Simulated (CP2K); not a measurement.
The C K edge of chlorooxirane was computed by TDDFT (CP2K XAS_TDP, aug-pc-1, TDA) at these levels: PBEh(45%), PBEh(45%) + GW2X and PBEh(60%). The first three lines of C2 (bonded to C, Cl, O and H) with a strength over 0.0015, energy in eV and strength:

```csv
run,first,second,third
1,288.69 (0.069),290.16 (0.068),291.63 (0.026)
2,284.86 (0.059),286.21 (0.056),286.97 (0.017)
3,290.48 (0.058),291.83 (0.055),292.59 (0.016)
```

Question: Which run is which?

Run 1: PBEh(60%) (60 % exact exchange). Run 2: PBEh(45%) (45 % exact exchange). Run 3: PBEh(45%) + GW2X (45 % exact exchange). Self-interaction lifts the core level, so the uncorrected lines rise with the share of exact exchange. The GW2X run keeps the spacings of its parent: 1.35 eV between the first two lines in run 3, 1.35 eV in run 2. Its shift is +5.62 eV, since the Kohn–Sham level at this share of exchange lies that far above the quasiparticle level.

What the underlying runs cost (CP2K, core-level spectrum, C2H3ClO, 7 atoms, basis aug-pc-1), all on 2 threads of Arm Neoverse V2, shared host:

| level | runs | wall time |
| --- | --- | --- |
| PBEh(45%), all-electron | 2 | 17 to 38 s each |
| PBEh(60%), all-electron | 1 | 38 s |

[Banner, clock and machine lines of the logs are left out without a mark of their own.]

[Logs are printed without paths, hosts, clocks, repeated set-up lines and the standing remarks that a program may print on its own settings, such as how far it seeks lower states.]

[Hosts, paths, dates, database ids (printed as entryN), source tags and the programs' standing remarks are cut or masked in the printed files.]
